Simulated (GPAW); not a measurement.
# Magnetic state of Cu/1 ML Cr on Cu(111), hcp site, 2 substrate layers from several starts, part 2 of 2

Aim: find out whether Cu/1 ML Cr on Cu(111), hcp site, 2 substrate layers carries moments, and which collinear order costs least.

GPAW 26.7.0; PBE; plane waves with GPAW's PAW setups, scalar-relativistic.

So far. Step 2 (Run 1 (ferro +)): After 33 cycles the largest moment stands at 0.275 μB.

## (3) Run 2 (antiferro q=(0,1/2,0) +-)

Reversing part of the moments tests the sign of the couplings between them.

This order needs a doubled cell of 8 atoms. Its mesh is chosen so that both cells sample the same points.

order2.py

```python
import json
import numpy as np
from ase import Atoms
from ase.parallel import paropen, parprint
from gpaw import GPAW

atoms = Atoms(['Cu', 'Cu', 'Cu', 'Cu', 'Cr', 'Cr', 'Cu', 'Cu'],
    cell=[[2.556191, 0.0, 0.0],
         [-2.556192, 4.427452, 0.0],
         [0.0, 0.0, 20.266028]],
    scaled_positions=[[0.0, 0.0, 0.345406],
         [0.0, 0.5, 0.345406],
         [0.666667, 0.1666665, 0.448392],
         [0.666667, 0.6666665, 0.448392],
         [0.0, 0.0, 0.551493],
         [0.0, 0.5, 0.551493],
         [0.666667, 0.1666665, 0.654594],
         [0.666667, 0.6666665, 0.654594]],
    pbc=True,
    magmoms=[0.0, 0.0, 0.0, 0.0, 2.5, -2.5, 0.0, 0.0])
atoms.calc = GPAW(mode={'name': 'pw', 'ecut': 280.0},
    xc='PBE',
    kpts={'size': (12, 6, 1), 'gamma': True},
    occupations={'name': 'fermi-dirac', 'width': 0.05},
    convergence={'density': 1e-05, 'energy': 1e-05},
    maxiter=200,
    symmetry={'tolerance': 1e-4},
    txt='order2.txt')
e = atoms.get_potential_energy(force_consistent=True)
res = {'free_energy': e, 'energy_sigma0': atoms.get_potential_energy(), 'fermi_energy': atoms.calc.get_fermi_level()}
res['moments'] = atoms.get_magnetic_moments().tolist()
res['total'] = atoms.get_magnetic_moment()
parprint('site moments (muB):', np.round(res['moments'], 3))
parprint(f"total moment: {res['total']:.3f} muB")
parprint(f'free energy: {e:.6f} eV')
atoms.calc.write('order2.gpw')
with paropen('results.json', 'w') as f:
    json.dump(res, f)
```

Command:

```sh
$ OMP_NUM_THREADS=1 python3 order2.py > order2.log
```

Numbers of over 12 decimals in the logs are rounded to 6 here.

The log of the run:

```text
site moments (muB): [ 0.005 -0.005  0.011 -0.011  1.841 -1.841  0.004 -0.004]
total moment: -0.000 muB
free energy: -35.602747 eV

--- order2.txt ---
Input parameters:
  mode=PW(ecut=280.0),
  convergence={'density': 1e-05, 'energy': 1e-05},
  kpts=MonkhorstPack(size=(12, 6, 1), gamma=True),
  maxiter=200,
  occupations=Occupations(name='fermi-dirac', width=0.05),
  symmetry=Symmetry(tolerance=0.0001),
  xc=XC(name='PBE')

Diagonalizing LCAO Hamiltonian
Converting LCAO to pw mode

            Cu
              Cu

        Cr
          Cr
            Cu
              Cu

        Cu
          Cu

Atoms  # Å, Bohr magnetons
|   | symbol |         x |        y |         z |    initial magnetic moments |
|---|--------|-----------|----------|-----------|-----------------------------|
| 0 |     Cu |  0.000000 | 0.000000 |  7.000008 | ( 0.0000,  0.0000,  0.0000) |
| 1 |     Cu | -1.278096 | 2.213726 |  7.000008 | ( 0.0000,  0.0000,  0.0000) |
| 2 |     Cu |  1.278097 | 0.737908 |  9.087125 | ( 0.0000,  0.0000,  0.0000) |
| 3 |     Cu |  0.000001 | 2.951634 |  9.087125 | ( 0.0000,  0.0000,  0.0000) |
| 4 |     Cr |  0.000000 | 0.000000 | 11.176573 | ( 0.0000,  0.0000,  2.5000) |
| 5 |     Cr | -1.278096 | 2.213726 | 11.176573 | ( 0.0000,  0.0000, -2.5000) |
| 6 |     Cu |  1.278097 | 0.737908 | 13.266020 | ( 0.0000,  0.0000,  0.0000) |
| 7 |     Cu |  0.000001 | 2.951634 | 13.266020 | ( 0.0000,  0.0000,  0.0000) |

Unit cell  # Å
| periodic |         x |        y |         z |   lengths |     angles |
|----------|-----------|----------|-----------|-----------|------------|
|      yes |  2.556191 | 0.000000 |  0.000000 |  2.556191 |  90.000000 |
|      yes | -2.556192 | 4.427452 |  0.000000 |  5.112382 |  90.000000 |
|      yes |  0.000000 | 0.000000 | 20.266028 | 20.266028 | 120.000014 |

Number of symmetries: 1

BZ-sampling:
  Number of BZ points: 72
  Number of IBZ points: 38

  Monkhorst-Pack size: [12, 6, 1]
  Monkhorst-Pack shift: [0.041667, 0.083333, 0.0]

Plane wave coefficients: 2496
Cutoff: 280.0 eV

Spin-components: 2 (collinear spins)
Bands:           51
Projectors:      48
Spin-degeneracy: 1
Datatype:        complex128

Parallelization:
  kpt:    1
  domain: 1
  band:   1

Density:
  Valence electrons: 78.0
  Components: 2
  Grid points: [10 20 80]
  Charge: 0.0  # |e|

Potential:
  Grid points: [10 20 80]

[... setups left out ...]
Reference energy: -327293.465946  # eV

eigensolver:
  PPCG
  Converge bands: occupied
  niter=2

density mixing:
  MSR1-Mixer
  Pratt-step length: 0.05
  Maximum mixing coefficient: 0.75
  Old densities: 10
  SVD Regularization: 0.005
  Good broyden scale: 1.0
  Trust region scale: 1.0
  Backstep threshold: 4.0
  History deletion threshold: 6.0
  Fourier metric: weight=20.0, sigma=0.015

occupation numbers:
  Fermi-Dirac:
    width: 0.0500  # eV

poisson solver:
  ecut: 2240.0  # eV

xc functional:
  name: PBE with 2 nearest neighbor stencil

convergence criteria:
- Maximum integral of absolute [dens]ity change: 1e-05 electrons / valence electron
- Maximum [total energy] change in last 3 cyles: 1e-05 eV / valence electron
- Maximum integral of absolute [eigenst]ate change: 4e-08 eV^2 / valence electron
maximum number of iterations: 200

SCF iterations
|iter     |      energy | eigst |  dens |  magmom |
|---------|-------------|-------|-------|---------|
|iter:   1|       0s |  -81.979449 | +0.27 |       |  +0.0000|
|iter:   2|      10s | -171.262551 | +1.71 | -0.39 |  +0.0000|
|iter:   3|      20s |  -48.250809 | +1.26 | -0.34 |  -0.0000|
|iter:   4|      30s |  -38.405489 | +0.28 | -0.74 |  -0.0000|
|iter:   5|      39s |  -36.879243 | -0.91 | -1.03 |  -0.0000|
|iter:   6|      49s |  -36.057112 | -1.56 | -1.16 |  +0.0000|
|iter:   7|      58s |  -35.967535 | -1.59 | -1.32 |  +0.0000|
|iter:   8|      68s |  -35.794167 | -2.39 | -1.45 |  +0.0000|
|iter:   9|      77s |  -35.582710 | -2.19 | -1.58 |  -0.0000|
|iter:  10|      87s |  -35.575462 | -2.79 | -1.83 |  +0.0000|
|iter:  11|      96s |  -35.579492 | -3.09 | -1.98 |  -0.0000|
|iter:  12|     106s |  -35.575772 | -3.34 | -2.23 |  +0.0000|
|iter:  13|     115s |  -35.578185 | -3.51 | -2.44 |  -0.0000|
|iter:  14|     125s |  -35.580230 | -3.43 | -2.48 |  +0.0000|
|iter:  15|     134s |  -35.579813 | -3.68 | -2.50 |  -0.0000|
|iter:  16|     144s |  -35.595081 | -3.28 | -2.59 |  +0.0000|
|iter:  17|     153s |  -35.579907 | -3.46 | -2.29 |  -0.0000|
|iter:  18|     163s |  -35.580265 | -4.53 | -3.01 |  +0.0003|
|iter:  19|     172s |  -35.580328c| -4.76 | -2.93 |  -0.0003|
|iter:  20|     182s |  -35.579994c| -4.88 | -2.89 |  -0.0000|
|iter:  21|     192s |  -35.580002c| -5.26 | -3.28 |  +0.0000|
|iter:  22|     201s |  -35.579975c| -5.72 | -3.45 |  -0.0000|
|iter:  23|     211s |  -35.579947c| -6.10 | -3.80 |  -0.0000|
|iter:  24|     220s |  -35.579941c| -6.64 | -4.14 |  -0.0000|
|iter:  25|     230s |  -35.579944c| -7.04 | -4.34 |  -0.0000|
|iter:  26|     239s |  -35.579943c| -7.31 | -4.61 |  -0.0000|
|iter:  27|     249s |  -35.579940c| -7.48c| -4.54 |  -0.0000|
|iter:  28|     257s |  -35.579939c| -7.71c| -4.89 |  -0.0000|
|iter:  29|     261s |  -35.579940c| -7.77c| -4.83 |  -0.0000|
|iter:  30|     266s |  -35.579939c| -7.90c| -5.21c|  -0.0000|

Converged in 30 steps
Energy contributions relative to reference atoms: (reference = -327293.465946)

Energy contributions:
  Kinetic:         -95.893388
  Coulomb:          68.059634
  Zero:              3.394899
  External:          0.000000
  Xc:              -11.118277
  Entropy:          -0.045614
  Spinorbit:         0.000000
  ----------------------------
  Free energy:     -35.602747
  Extrapolated:    -35.579939

dipole moment: (-4.091472, -24.939233, 0.007106)  # |e|*Ang

Total magnetic moment: (0.000000, 0.000000, -0.000008)

Local magnetic moments
|        x |        y |         z |
|----------|----------|-----------|
| 0.000000 | 0.000000 |  0.004679 |  # Cu   0
| 0.000000 | 0.000000 | -0.004679 |  # Cu   1
| 0.000000 | 0.000000 |  0.011115 |  # Cu   2
| 0.000000 | 0.000000 | -0.011115 |  # Cu   3
| 0.000000 | 0.000000 |  1.840605 |  # Cr   4
| 0.000000 | 0.000000 | -1.840612 |  # Cr   5
| 0.000000 | 0.000000 |  0.003719 |  # Cu   6
| 0.000000 | 0.000000 | -0.003719 |  # Cu   7

Fermi level: 1.001
Eigenvalues  # (at kpt = [-0.000, 0.000, 0.000])
| band index |      eig [eV] | occ [0-1] |      eig [eV] | occ [0-1] |
|------------|---------------|-----------|---------------|-----------|
|          0 |        -7.662 |     1.000 |        -7.662 |     1.000 |
|        ... |               |           |               |           |
|         32 |        -0.743 |     1.000 |        -0.743 |     1.000 |
|         33 |        -0.597 |     1.000 |        -0.597 |     1.000 |
|         34 |        -0.368 |     1.000 |        -0.368 |     1.000 |
|         35 |        -0.321 |     1.000 |        -0.321 |     1.000 |
|         36 |         0.003 |     1.000 |         0.003 |     1.000 |
|         37 |         0.581 |     1.000 |         0.581 |     1.000 |
|         38 |         0.665 |     0.999 |         0.665 |     0.999 |
|         39 |         0.841 |     0.961 |         0.841 |     0.961 |
|         40 |         1.068 |     0.210 |         1.068 |     0.210 |
|         41 |         1.311 |     0.002 |         1.311 |     0.002 |
|         42 |         1.529 |     0.000 |         1.529 |     0.000 |
|         43 |         2.170 |     0.000 |         2.170 |     0.000 |
|         44 |         2.264 |     0.000 |         2.264 |     0.000 |
|         45 |         2.677 |     0.000 |         2.677 |     0.000 |
|         46 |         3.107 |     0.000 |         3.107 |     0.000 |
|         47 |         3.890 |     0.000 |         3.890 |     0.000 |
|        ... |               |           |               |           |
|         50 |         5.440 |     0.000 |         5.440 |     0.000 |

No gap
No difference between direct/indirect transitions
```

Wall time 4.7 min (1 MPI rank of Intel Xeon Platinum 8488C (Sapphire Rapids), shared host); peak memory 0.36 GiB.

Spin moment in the augmentation sphere by atom:

| atom | spin moment in the augmentation sphere (μB) |
| --- | --- |
| Cu1 | 0.00 |
| Cu2 | 0.00 |
| Cu3 | 0.01 |
| Cu4 | -0.01 |
| Cr5 | 1.84 |
| Cr6 | -1.84 |
| Cu7 | 0.00 |
| Cu8 | 0.00 |

This step gave:

| Item | Value |
| --- | --- |
| magnetization | 0 μB |
| final state | antiferromagnetic |

It lies 85.7 meV a seeded atom under the first start, and its largest moment is 1.84 μB against 0.275 μB.

## (4) Order 3, typed as no spin polarisation

A run without seeds gives the energy of the state without moments.

nospin.py

```python
import json
import numpy as np
from ase import Atoms
from ase.parallel import paropen, parprint
from gpaw import GPAW

atoms = Atoms(['Cu', 'Cu', 'Cr', 'Cu'],
    cell=[[2.556191, 0.0, 0.0],
         [-1.278096, 2.213726, 0.0],
         [0.0, 0.0, 20.266028]],
    scaled_positions=[[0.0, 0.0, 0.345406],
         [0.666667, 0.333333, 0.448392],
         [0.0, 0.0, 0.551493],
         [0.666667, 0.333333, 0.654594]],
    pbc=True)
atoms.calc = GPAW(mode={'name': 'pw', 'ecut': 280.0},
    xc='PBE',
    kpts={'size': (12, 12, 1), 'gamma': True},
    occupations={'name': 'fermi-dirac', 'width': 0.05},
    convergence={'density': 1e-05, 'energy': 1e-05},
    maxiter=200,
    symmetry={'tolerance': 1e-4},
    txt='nospin.txt')
e = atoms.get_potential_energy(force_consistent=True)
res = {'free_energy': e, 'energy_sigma0': atoms.get_potential_energy(), 'fermi_energy': atoms.calc.get_fermi_level()}
parprint(f'free energy: {e:.6f} eV')
atoms.calc.write('nospin.gpw')
with paropen('results.json', 'w') as f:
    json.dump(res, f)
```

Command:

```sh
$ OMP_NUM_THREADS=1 python3 nospin.py > nospin.log
```

The log of the run:

```text
free energy: -17.714698 eV

--- nospin.txt ---
Input parameters:
  mode=PW(ecut=280.0),
  convergence={'density': 1e-05, 'energy': 1e-05},
  kpts=MonkhorstPack(size=(12, 12, 1), gamma=True),
  maxiter=200,
  occupations=Occupations(name='fermi-dirac', width=0.05),
  symmetry=Symmetry(tolerance=0.0001),
  xc=XC(name='PBE')

Diagonalizing LCAO Hamiltonian
Converting LCAO to pw mode

           Cu

       Cr

[...]
|          0 |        -7.665 |     2.000 |
|        ... |               |           |
|         15 |        -1.241 |     2.000 |
|         16 |        -1.146 |     2.000 |
|         17 |        -0.767 |     2.000 |
|         18 |        -0.767 |     2.000 |
[...]
|         24 |         2.269 |     0.000 |
|         25 |         5.228 |     0.000 |
|         26 |         5.402 |     0.000 |
|         27 |         6.820 |     0.000 |

No gap
No difference between direct/indirect transitions


[key lines of the parts left out:]
Free energy:     -17.714698
Converged in 22 steps
dipole moment: (-2.058655, -12.498304, -0.004379)  # |e|*Ang
Fermi level: 1.019
```

Wall time 18 s (1 MPI rank); peak memory 0.16 GiB.

This step gave:

```yaml
final_state: non-magnetic (no spin polarisation)
```

It lies 1.00 meV a seeded atom over the first start.

## (5) The states side by side

These are free energies at a smearing of 0.05 eV, so its entropy term is in the differences. They are divided by the number of seeded atoms, so that cells of unlike size compare. Wavevectors q in the names are fractions of the reciprocal vectors of the first run's cell.

Orders:

| start | final state | typed order kept | energy over the lowest (meV a seeded atom) | largest site moment (μB) | net moment (μB a primitive cell) | mesh matched | CPU time (s) |
| --- | --- | --- | --- | --- | --- | --- | --- |
| ferro + | ferromagnetic | yes | 85.67 | 0.2754 | 0.3651 | yes | 59.55 |
| antiferro q=(0,1/2,0) +- | antiferromagnetic | yes | 0 | 1.841 | 0 | yes | 283.9 |
| no spin polarisation | non-magnetic | - | 86.68 | 0 | 0 | yes | 18.24 |

## (6) Results

```
lowest state found                 : antiferromagnetic (typed antiferro q=(0,1/2,0) +-)
largest site moment                : 1.84 μB
next state                         : ferromagnetic, 85.7 meV a seeded atom higher
energy gained by spin polarisation : 86.7 meV a seeded atom
```

**Reading.** The lowest state found is antiferromagnetic, reached from the start antiferro q=(0,1/2,0) +-, with moments up to 1.84 μB. The next state costs 86 meV a seeded atom. This is the lowest of 3 finished starts, no proof of the ground state.

[Logs and program files are shortened in this print: banners, set-up blocks, solver, clock and traceback lines can be left out without a mark of their own.]

[Logs are printed without paths, hosts, clocks, repeated set-up lines and the standing remarks that a program may print on its own settings, such as how far it seeks lower states.]

[Hosts, paths, dates, database ids (printed as entryN), source tags and the programs' standing remarks are cut or masked in the printed files.]

[Where a cell is said to come from a database of computed structures, the database is the Materials Project.]
